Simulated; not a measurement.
## Au(100) / 3 layers LiH / Au(100): current against voltage

How does Au(100) / 3 layers LiH / Au(100) conduct as the bias rises, and where does the voltage fall?

Calculated with an electronic-structure code; plane-wave DFT, PBE+D3(BJ), PAW files; relaxation of a short slab with its lowest layers held; PAW set soft_1, in the first sound run; inputs show where later runs differ.

**1. The structure**

The cell holds 14 atoms: 8 Au, 3 H and 3 Li. Its edges and angles: a = 2.884 Å, b = 2.884 Å, c = 37.123 Å, α = 90.0°, β = 90.0°, γ = 90.0°. It derives from LiH and Au. Vacuum lies along c.

**2. Relaxation of a short slab**

The distances at the junction aren't known in advance. A short slab of four layers a side finds them cheaply; its lowest layers are held. D3(BJ) dispersion is added in case the barrier binds weakly; it also acts between the metal's atoms, where it tends to overbind.

input.yaml

```yaml
crystal:
  lattice:
    - [2.8837582304, 0.0, 0.0]
    - [0.0, 2.8837582304, 0.0]
    - [0.0, 0.0, 37.1225055324]
  atoms:
    - { symbol: Au, position: [0.5, 0.5, 0.1616270215] }
    - { symbol: Au, position: [0.0, 0.0, 0.2165566382] }
    - { symbol: Au, position: [0.5, 0.5, 0.2714862549] }
    - { symbol: Au, position: [0.0, 0.0, 0.3264158716] }
    - { symbol: H, position: [0.0, 0.0, 0.4045355987] }
    - { symbol: Li, position: [0.5, 0.5, 0.4045355987] }
    - { symbol: H, position: [0.5, 0.5, 0.4595932446] }
    - { symbol: Li, position: [0.0, 0.0, 0.4595932446] }
    - { symbol: H, position: [0.0, 0.0, 0.5146508906] }
    - { symbol: Li, position: [0.5, 0.5, 0.5146508906] }
    - { symbol: Au, position: [0.0, 0.0, 0.5927706176] }
    - { symbol: Au, position: [0.5, 0.5, 0.6477002343] }
    - { symbol: Au, position: [0.0, 0.0, 0.702629851] }
    - { symbol: Au, position: [0.5, 0.5, 0.7575594677] }
kpoints:
  mp_grid: { grid: [9, 9, 1] }
hamiltonian:
  xc: pbe
  dispersion: d3bj
  pseudopotentials: { kind: paw, paw: { folder: soft_1 } }
scf:
  occupations: { method: fermi_dirac, width: 0.1 }
relax:
  f_tol: 0.03
  max_steps: 80
  constraints: [{ sites: [0, 1] }]
output:
  write_potential: true
  write_density: true
  volumetric_format: npy
```

On the command line:

```console
> dft run input.yaml --threads 4 --pin off --max-ram 15360MiB --backend cpu --events-out ev --progress --plain --runs-dir out
```

Numbers of over 12 decimals in the logs are rounded to 6 here.

What it wrote:

```text
Warning: crystal.symmetry: narrowed to the stabiliser of the relax constraints — unitary ops 16 → 8; lowered at sites 0, 1, 12, 13 (the operations that carried what is held of a site onto what its image site leaves free; the constrained walk keeps no symmetry that its constraints do not admit)
Engine: dft, aarch64-unknown-linux-gnu
Pseudopotentials: kind: paw
Pseudopotential: Au, paw, valence charge 19, recommended cutoff 420 eV (normal), soft_1/Au.paw
Pseudopotential: H, paw, valence charge 1, recommended cutoff 420 eV (normal), soft_1/H.paw
Pseudopotential: Li, paw, valence charge 3, recommended cutoff 420 eV (normal), soft_1/Li.paw
Functional definition: PBE
  parameter kappa = 0.804
  parameter beta = 0.066725
  exchange = pbe_x(kappa = kappa, mu = beta*pi^2/3)
  correlation = pbe_c(beta = beta)
Crystal: 14 atoms, lattice volume = 308.713 Å³
Basis set: ecut = 420 eV, 6017 PW (Γ), exchange–correlation on 40×40×500 points (8 copies of the dense FFT grid, shifted against one another)
Bands: 99, of which v1, the nominal top of the filled ones, is band 82 counted from 1 (81 counted from 0)
Symmetry: 8 space group operations
k-points: 15 of 81
Non-local potential: Au, projectors of the file, l = 0: 3, l = 1: 2, l = 2: 2, l = 3: 1
Non-local potential: H, projectors of the file, l = 0: 2, l = 1: 1
Non-local potential: Li, projectors of the file, l = 0: 3, l = 1: 2, l = 2: 1
PAW form: soft (Blöchl's): semilocal exchange-correlation on the pseudo side does not see the compensation charge
PAW one-centre angular grid: Au, 590 points (default); XC on 64 Gauss nodes
PAW one-centre angular grid: H, 110 points (default); XC on 64 Gauss nodes
PAW one-centre angular grid: Li, 110 points (default); XC on 96 Gauss nodes
Initial density: superposition of atomic densities (neutral atoms: chi_scale 0, normalization atom)
Initial wavefunctions: pseudopotential atomic-orbital guess
Functional: x = pbe(κ = 0.804, μ = 0.219515), c = pbe(β = 0.066725)
SCF iter   1: F=—  HF=-105883.773797 eV  |F-HF|=—  |Δ(HF+E_count)|=         —  Δρ=6.71e-2  dr2=1.70e2  ethr=3.10e-3  ⟨swp⟩=8.8  Hψ=6593  notcnv=0  defer=30
preconditioner: auto → LDOS  [metal: Δε(μ)=0.032 eV  Ē_g=7.130 eV  σ=0.100 eV  W_gap=0.08  n_scr=80 (ndim 8)  ℏωp=20.5 eV  f_vac=0.322  D(μ)=5.70/eV (n_scr^D=20)  β→1.0]
SCF iter   2: F=—  HF=-105880.004448 eV  |F-HF|=—  |Δ(HF+E_count)|=    3.77e0  Δρ=4.03e-2  dr2=2.12e1  ethr=3.10e-3  ⟨swp⟩=3.0  Hψ=3111  notcnv=0  defer=66
SCF iter   3: F=—  HF=-105878.582818 eV  |F-HF|=—  |Δ(HF+E_count)|=    1.42e0  Δρ=3.00e-2  dr2=8.48e0  ethr=3.10e-3  ⟨swp⟩=2.4  Hψ=3021  notcnv=0  defer=77
SCF iter   4: F=—  HF=-105877.558271 eV  |F-HF|=—  |Δ(HF+E_count)|=    1.02e0  Δρ=4.99e-3  dr2=3.43e0  ethr=3.10e-3  ⟨swp⟩=2.1  Hψ=2518  notcnv=0  defer=87
SCF iter   5: F=—  HF=-105877.206813 eV  |F-HF|=—  |Δ(HF+E_count)|=   3.51e-1  Δρ=3.69e-3  dr2=7.46e-1  ethr=2.09e-3  ⟨swp⟩=2.6  Hψ=2082  notcnv=0  defer=83
SCF iter   6: F=—  HF=-105877.126610 eV  |F-HF|=—  |Δ(HF+E_count)|=   8.02e-2  Δρ=2.84e-3  dr2=5.65e-2  ethr=4.55e-4  ⟨swp⟩=2.7  Hψ=2401  notcnv=0  defer=96
SCF iter   7: F=—  HF=-105877.116515 eV  |F-HF|=—  |Δ(HF+E_count)|=   1.01e-2  Δρ=6.69e-4  dr2=2.01e-3  ethr=3.45e-5  ⟨swp⟩=2.0  Hψ=2333  notcnv=0  defer=96
SCF iter   8: F=—  HF=-105877.115807 eV  |F-HF|=—  |Δ(HF+E_count)|=   7.08e-4  Δρ=1.65e-4  dr2=1.22e-3  ethr=1.22e-6  ⟨swp⟩=3.1  Hψ=2776  notcnv=0  defer=96
SCF iter   9: F=—  HF=-105877.115710 eV  |F-HF|=—  |Δ(HF+E_count)|=   9.75e-5  Δρ=4.72e-5  dr2=1.72e-4  ethr=7.45e-7  ⟨swp⟩=1.3  Hψ=1400  notcnv=0  defer=96
SCF iter  10: F=-105877.115698 eV  HF=-105877.115702 eV  |F-HF|=3.96e-6  |Δ(HF+E_count)|=   7.89e-6  Δρ=2.68e-5  dr2=6.20e-6  ethr=1.37e-8  ⟨swp⟩=10.6  Hψ=11961  notcnv=0
SCF 1 converged in 10 iterations: F = -105877.115698 eV  dr2 = 6.20e-6
  greatest PAW one-centre occupation: 1.000 electrons in one spin orbital (limit 2), on the Au atom at site 3 (counted from 0), in its partial waves of l = 0
relax step   1: F+E_penalty+E_count = -105877.11569795 eV  Δ(F+E_penalty+E_count) = +0.000e0 eV  max|allowed force component| = 5.490e-1 eV/Å  Δτ_max = 0.0000 Å  (10 SCF iters, dr2 threshold 2.25e-5 eV, accepted)
Initial density: handed on by an earlier stage of this run
Initial wavefunctions: those handed on with the density
iter 1 solved again at ethr=1.10e-4 eV; its pass at ethr=3.10e-3 eV (dr2=1.81e-1 eV) is discarded
SCF iter   1: F=—  HF=-105877.318878 eV  |F-HF|=—  |Δ(HF+E_count)|=         —  Δρ=5.70e-3  dr2=1.99e-1  ethr=1.10e-4  ⟨swp⟩=1.6  Hψ=5520  notcnv=0  defer=98
preconditioner: auto → LDOS  [metal: Δε(μ)=0.051 eV  Ē_g=8.661 eV  σ=0.100 eV  W_gap=0.13  n_scr=80 (ndim 8)  ℏωp=20.5 eV  f_vac=0.319  D(μ)=2.78/eV (n_scr^D=14)  β→1.0]
SCF iter   2: F=—  HF=-105877.310459 eV  |F-HF|=—  |Δ(HF+E_count)|=   8.42e-3  Δρ=3.61e-3  dr2=9.37e-2  ethr=1.10e-4  ⟨swp⟩=2.1  Hψ=2470  notcnv=0  defer=98
SCF iter   3: F=—  HF=-105877.289420 eV  |F-HF|=—  |Δ(HF+E_count)|=   2.10e-2  Δρ=1.10e-3  dr2=8.62e-3  ethr=5.71e-5  ⟨swp⟩=2.1  Hψ=2617  notcnv=0  defer=96
SCF iter   4: F=—  HF=-105877.287411 eV  |F-HF|=—  |Δ(HF+E_count)|=   2.01e-3  Δρ=2.57e-4  dr2=3.05e-4  ethr=5.26e-6  ⟨swp⟩=2.2  Hψ=2124  notcnv=0  defer=96
SCF iter   5: F=-105877.287354 eV  HF=-105877.287355 eV  |F-HF|=1.81e-6  |Δ(HF+E_count)|=   5.60e-5  Δρ=5.47e-5  dr2=1.51e-5  ethr=1.15e-8  ⟨swp⟩=10.5  Hψ=13248  notcnv=0
SCF 2 converged in 5 iterations: F = -105877.287354 eV  dr2 = 1.51e-5
  greatest PAW one-centre occupation: 1.000 electrons in one spin orbital (limit 2), on the Au atom at site 2 (counted from 0), in its partial waves of l = 0
relax step   2: F+E_penalty+E_count = -105877.28735354 eV  Δ(F+E_penalty+E_count) = -1.717e-1 eV  max|allowed force component| = 1.919e-1 eV/Å  Δτ_max = 0.1947 Å  (5 SCF iters, dr2 threshold 1.88e-5 eV, accepted)
SCF iter   1: F=—  HF=-105877.497556 eV  |F-HF|=—  |Δ(HF+E_count)|=         —  Δρ=7.40e-3  dr2=5.34e-1  ethr=1.75e-3  ⟨swp⟩=4.9  Hψ=4159  notcnv=0  defer=81
preconditioner: auto → LDOS  [metal: Δε(μ)=0.043 eV  Ē_g=8.604 eV  σ=0.100 eV  W_gap=0.11  n_scr=80 (ndim 8)  ℏωp=20.5 eV  f_vac=0.322  D(μ)=2.70/eV (n_scr^D=14)  β→1.0]
SCF iter   2: F=—  HF=-105877.450471 eV  |F-HF|=—  |Δ(HF+E_count)|=   4.71e-2  Δρ=4.11e-3  dr2=7.68e-2  ethr=3.26e-4  ⟨swp⟩=2.1  Hψ=2577  notcnv=0  defer=93
SCF iter   3: F=—  HF=-105877.430885 eV  |F-HF|=—  |Δ(HF+E_count)|=   1.96e-2  Δρ=1.73e-3  dr2=1.65e-2  ethr=4.68e-5  ⟨swp⟩=2.2  Hψ=2629  notcnv=0  defer=93
SCF iter   4: F=—  HF=-105877.427702 eV  |F-HF|=—  |Δ(HF+E_count)|=   3.18e-3  Δρ=4.03e-4  dr2=1.44e-3  ethr=1.00e-5  ⟨swp⟩=2.1  Hψ=2258  notcnv=0  defer=93
[...]
relax step   6: F+E_penalty+E_count = -105877.81996804 eV  Δ(F+E_penalty+E_count) = -1.128e-1 eV  max|allowed force component| = 2.338e-1 eV/Å  Δτ_max = 0.1948 Å  (6 SCF iters, dr2 threshold 1.00e-4 eV, accepted)
relax step   7: F+E_penalty+E_count = -105877.88836513 eV  Δ(F+E_penalty+E_count) = -6.840e-2 eV  max|allowed force component| = 2.773e-1 eV/Å  Δτ_max = 0.1913 Å  (6 SCF iters, dr2 threshold 1.84e-5 eV, accepted)
relax step   8: F+E_penalty+E_count = -105877.93271830 eV  Δ(F+E_penalty+E_count) = -4.435e-2 eV  max|allowed force component| = 2.249e-1 eV/Å  Δτ_max = 0.1928 Å  (6 SCF iters, dr2 threshold 2.59e-5 eV, accepted)
relax step   9: F+E_penalty+E_count = -105877.98942803 eV  Δ(F+E_penalty+E_count) = -5.671e-2 eV  max|allowed force component| = 8.051e-2 eV/Å  Δτ_max = 0.1950 Å  (6 SCF iters, dr2 threshold 3.33e-5 eV, accepted)
relax step  10: F+E_penalty+E_count = -105878.04411110 eV  Δ(F+E_penalty+E_count) = -5.468e-2 eV  max|allowed force component| = 1.223e-1 eV/Å  Δτ_max = 0.1950 Å  (9 SCF iters, accepted)
relax step  11: F+E_penalty+E_count = -105878.09550104 eV  Δ(F+E_penalty+E_count) = -5.139e-2 eV  max|allowed force component| = 9.128e-2 eV/Å  Δτ_max = 0.1900 Å  (8 SCF iters, dr2 threshold 1.92e-6 eV, accepted)
relax step  12: F+E_penalty+E_count = -105878.13897470 eV  Δ(F+E_penalty+E_count) = -4.347e-2 eV  max|allowed force component| = 6.819e-2 eV/Å  Δτ_max = 0.1942 Å  (7 SCF iters, dr2 threshold 4.64e-6 eV, accepted)
relax step  13: F+E_penalty+E_count = -105878.17202780 eV  Δ(F+E_penalty+E_count) = -3.305e-2 eV  max|allowed force component| = 1.614e-1 eV/Å  Δτ_max = 0.1921 Å  (7 SCF iters, dr2 threshold 2.59e-6 eV, accepted)
relax step  14: F+E_penalty+E_count = -105878.19258998 eV  Δ(F+E_penalty+E_count) = -2.056e-2 eV  max|allowed force component| = 1.749e-1 eV/Å  Δτ_max = 0.1939 Å  (7 SCF iters, dr2 threshold 1.45e-5 eV, accepted)
relax step  15: F+E_penalty+E_count = -105878.20058206 eV  Δ(F+E_penalty+E_count) = -7.992e-3 eV  max|allowed force component| = 1.610e-1 eV/Å  Δτ_max = 0.1924 Å  (6 SCF iters, dr2 threshold 3.06e-5 eV, accepted)
relax step  16: F+E_penalty+E_count = -105878.20751541 eV  Δ(F+E_penalty+E_count) = -6.933e-3 eV  max|allowed force component| = 4.693e-2 eV/Å  Δτ_max = 0.0428 Å  (5 SCF iters, dr2 threshold 2.19e-5 eV, accepted)
SCF iter   1: F=—  HF=-105878.209430 eV  |F-HF|=—  |Δ(HF+E_count)|=         —  Δρ=7.44e-4  dr2=4.18e-3  ethr=4.19e-5  ⟨swp⟩=2.9  Hψ=2852  notcnv=0  defer=87
preconditioner: auto → LDOS  [metal: Δε(μ)=0.111 eV  Ē_g=8.880 eV  σ=0.100 eV  W_gap=0.27  n_scr=80 (ndim 8)  ℏωp=20.5 eV  f_vac=0.378  D(μ)=2.81/eV (n_scr^D=14)  β→1.0]
SCF iter   2: F=—  HF=-105878.209165 eV  |F-HF|=—  |Δ(HF+E_count)|=   2.65e-4  Δρ=4.60e-4  dr2=1.31e-3  ethr=2.55e-6  ⟨swp⟩=2.4  Hψ=2535  notcnv=0  defer=87
SCF iter   3: F=—  HF=-105878.208884 eV  |F-HF|=—  |Δ(HF+E_count)|=   2.81e-4  Δρ=1.67e-4  dr2=1.42e-4  ethr=8.01e-7  ⟨swp⟩=2.3  Hψ=2305  notcnv=0  defer=87
SCF iter   4: F=—  HF=-105878.208855 eV  |F-HF|=—  |Δ(HF+E_count)|=   2.98e-5  Δρ=2.68e-5  dr2=8.25e-6  ethr=8.64e-8  ⟨swp⟩=2.9  Hψ=2586  notcnv=0  defer=87
SCF iter   5: F=—  HF=-105878.208467 eV  |F-HF|=—  |Δ(HF+E_count)|=   3.88e-4  Δρ=6.55e-6  dr2=4.75e-7  ethr=5.03e-9  ⟨swp⟩=2.1  Hψ=2184  notcnv=0  defer=87
SCF iter   6: F=-105878.208467 eV  HF=-105878.208467 eV  |F-HF|=6.80e-9  |Δ(HF+E_count)|=   1.12e-7  Δρ=2.95e-6  dr2=4.75e-8  ethr=6.10e-11  ⟨swp⟩=10.3  Hψ=10535  notcnv=0
SCF 17 converged in 6 iterations: F = -105878.208467 eV  dr2 = 4.75e-8
relax step  17: F+E_penalty+E_count = -105878.20846709 eV  Δ(F+E_penalty+E_count) = -9.517e-4 eV  max|allowed force component| = 5.136e-3 eV/Å  Δτ_max = 0.0182 Å  (6 SCF iters, accepted)
NSCF: frozen V_eff on 15 k-points
the band table was solved once a step of the walk had ended and its energy, with any forces and stress, was formed, with the checks that follow a solve (7616 applications of the Hamiltonian). They found nothing against the state; the energy, forces and stress were not computed again (output.eigenvalues in the input reference)
WARN: The output density's exchange-correlation potential varies sharply where the density is thin. Do not read a vacuum level from v_tot or v_xc, or from such a field of the output density. On a cell that repeats whose density bears no net charge and no dipole along the vacuum's axis use v_es (v_loc + v_h of the components); under efield.dipole_correction with no amplitude use v_es + v_field, which holds any externa [...]
SCF converged after 6 iterations
Free energy (F): -105878.208467 eV
Harris-Foulkes:  -105878.208467 eV  (|F-HF|=6.80e-9)
Internal energy: -105878.117721 eV  (E = F + TS)
E sigma→0 (E₀):  -105878.163094 eV
Entropy (-TS):   -0.090746 eV (-6.482 meV/atom)
Fermi energy:    7.469163 eV
--- Per-component energies (eV) ---
  E_band       = -3856.444960
  E_kinetic    = 4715.800559
  E_local      = -254046.098942  (includes V_loc(G=0)·N_el)
  E_nonlocal   = 726.779425
  E_hartree    = 125067.081344
  E_xc         = -1776.698896
  E_vxc        = -2161.795898  (∫ρ·V_xc dr)
  E_paw        = -77927.417746  (= ΣΔE_a)
  E_vpaw       = -3225.319554  (= ΣTr[D̂ρ^β])
  E_aug_tail   = 0.011489  (compensation charges beyond the density's cutoff)
  E_ewald      = 97367.925299
  E_disp       = -5.500253  (pairwise vdW)
  E_smearing   = -0.090746  (= −TS)
  E_closure    = -0.000000  (closes the sum)
  Σ components = -105878.208467   (vs F -105878.208467, Δ=0.00e0)
--- Forces (eV/Å), atoms counted from 1 ---
  atom   1  Au    -0.00000000    -0.00000000    -0.13595148
  atom   2  Au     0.00000000     0.00000000     0.12706711
  atom   3  Au     0.00000000     0.00000000     0.00160653
  atom   4  Au     0.00000000    -0.00000000     0.00513612
  atom   5  H     -0.00000000     0.00000000    -0.00222135
  atom   6  Li    -0.00000000    -0.00000000    -0.00185492
  atom   7  H      0.00000000     0.00000000     0.00077041
  atom   8  Li    -0.00000000    -0.00000000    -0.00067019
  atom   9  H      0.00000000     0.00000000     0.00174841
  atom  10  Li     0.00000000     0.00000000     0.00158194
  atom  11  Au     0.00000000     0.00000000     0.00124495
  atom  12  Au    -0.00000000    -0.00000000    -0.00090080
  atom  13  Au     0.00000000     0.00000000     0.00150899
  atom  14  Au     0.00000000     0.00000000     0.00094166
  max |Σ_I F_I| component: 7.38e-6 eV/Å
--- Band table (eV; the first three rows and the last of 15) ---
  k-point 0: bands = [... 78 lower, 5.6182, 5.6182, 5.6235, 5.6235, 5.6331, 5.6510, 7.2492, 7.9436, ... 13 higher]
  k-point 1: bands = [... 78 lower, 5.4961, 5.5083, 5.6845, 5.6892, 5.7255, 6.0586, 7.6532, 8.4721, ... 13 higher]
  k-point 2: bands = [... 78 lower, 5.3855, 5.3908, 5.6620, 5.6624, 6.3910, 6.8002, 8.5333, 9.2541, ... 13 higher]
  k-point 14: bands = [... 78 lower, 8.2739, 8.3010, 8.5754, 9.2547, 9.5332, 10.0552, 10.1328, 10.4010, ... 13 higher]
--- Relaxed structure (17 steps of the walk, 17 accepted, 0 SCFs on fresh bases) ---
  F+E_penalty+E_count = -105878.20846709 eV   max|allowed force component| = 5.136e-3 eV/Å
  atoms:
    - { symbol: Au, position: [0.500000, 0.500000, 0.161627] }
    - { symbol: Au, position: [0.0, 0.0, 0.216557] }
    - { symbol: Au, position: [0.500000, 0.500000, 0.272574] }
    - { symbol: Au, position: [5.51051944427943e-18, 0, 0.328619] }
    - { symbol: H, position: [-6.483899465264588e-17, 0, 0.378611] }
    - { symbol: Li, position: [0.500000, 0.500000, 0.376875] }
    - { symbol: H, position: [0.500000, 0.500000, 0.430080] }
    - { symbol: Li, position: [-7.378099977772078e-17, 0, 0.430094] }
    - { symbol: H, position: [-8.274876659789634e-17, 0, 0.481566] }
    - { symbol: Li, position: [0.500000, 0.500000, 0.483310] }
    - { symbol: Au, position: [-1.530973713062353e-16, 0, 0.531558] }
    - { symbol: Au, position: [0.500000, 0.500000, 0.587638] }
    - { symbol: Au, position: [-1.474740158138447e-16, 0, 0.643666] }
    - { symbol: Au, position: [0.500000, 0.500000, 0.699448] }
```

Elapsed: 3.7 min, on 4 threads of Arm Neoverse V1, shared host; peak memory 1.1 GiB; 15 min of CPU time.

Step by step:

| step | energy less that of the first step (eV) | largest force component (eV/Å) |
| --- | --- | --- |
| 1 | 0.0000 | 0.5490 |
| 2 | -0.1717 | 0.1919 |
| 3 | -0.3114 | 0.1802 |
| 4 | -0.4632 | 0.2133 |
| 5 | -0.5914 | 0.4027 |
| 6 | -0.7043 | 0.2338 |
| 7 | -0.7727 | 0.2773 |
| 8 | -0.8170 | 0.2249 |
| 9 | -0.8737 | 0.0805 |
| 10 | -0.9284 | 0.1223 |
| 11 | -0.9798 | 0.0913 |
| 12 | -1.0233 | 0.0682 |
| 13 | -1.0563 | 0.1614 |
| 14 | -1.0769 | 0.1749 |
| 15 | -1.0849 | 0.1610 |
| 16 | -1.0918 | 0.0469 |
| 17 | -1.0928 | 0.0051 |

The atoms that moved most (Å):

| atom | dx | dy | dz | length |
| --- | --- | --- | --- | --- |
| Au11 | 0.000 | 0.000 | -2.272 | 2.272 |
| Au12 | 0.000 | 0.000 | -2.230 | 2.230 |
| Au13 | 0.000 | 0.000 | -2.189 | 2.189 |
| Au14 | 0.000 | 0.000 | -2.157 | 2.157 |
| H9 | 0.000 | 0.000 | -1.228 | 1.228 |
| Li10 | 0.000 | 0.000 | -1.163 | 1.163 |
| H7 | 0.000 | 0.000 | -1.096 | 1.096 |
| Li8 | 0.000 | 0.000 | -1.095 | 1.095 |

The relaxed structure:

```cif
data_structure
_symmetry_space_group_name_H-M 'P 1'
_symmetry_Int_Tables_number 1
_cell_length_a 2.8838
_cell_length_b 2.8838
_cell_length_c 37.1225
_cell_angle_alpha 90.000
_cell_angle_beta 90.000
_cell_angle_gamma 90.000
_cell_volume 308.71
loop_
_atom_site_label
_atom_site_type_symbol
_atom_site_fract_x
_atom_site_fract_y
_atom_site_fract_z
_atom_site_occupancy
Au1 Au 0.50000 0.50000 0.16163 1
Au2 Au 0.00000 0.00000 0.21656 1
Au3 Au 0.50000 0.50000 0.27257 1
Au4 Au 0.00000 0.00000 0.32862 1
H5 H 0.00000 0.00000 0.37861 1
Li6 Li 0.50000 0.50000 0.37687 1
H7 H 0.50000 0.50000 0.43008 1
Li8 Li 0.00000 0.00000 0.43009 1
H9 H 0.00000 0.00000 0.48157 1
Li10 Li 0.50000 0.50000 0.48331 1
Au11 Au 0.00000 0.00000 0.53156 1
Au12 Au 0.50000 0.50000 0.58764 1
Au13 Au 0.00000 0.00000 0.64367 1
Au14 Au 0.50000 0.50000 0.69945 1
```

Numbers from this step:

```
free energy             : -105878.2085 eV
energy at zero smearing : -105878.1631 eV
Fermi energy            : 7.469 eV
```

One spacing between layers goes from 2.90 Å at the start to 1.79 Å. The largest force component on a free atom ends at 0.0051 eV/Å, under the tolerance of 0.03, after 17 steps.

(Continued in part 2 of 2.)

[Logs are printed without paths, hosts, clocks, repeated set-up lines and the standing remarks that a program may print on its own settings, such as how far it seeks lower states.]

[Hosts, paths, dates, database ids (printed as entryN), source tags and the programs' standing remarks are cut or masked in the printed files.]
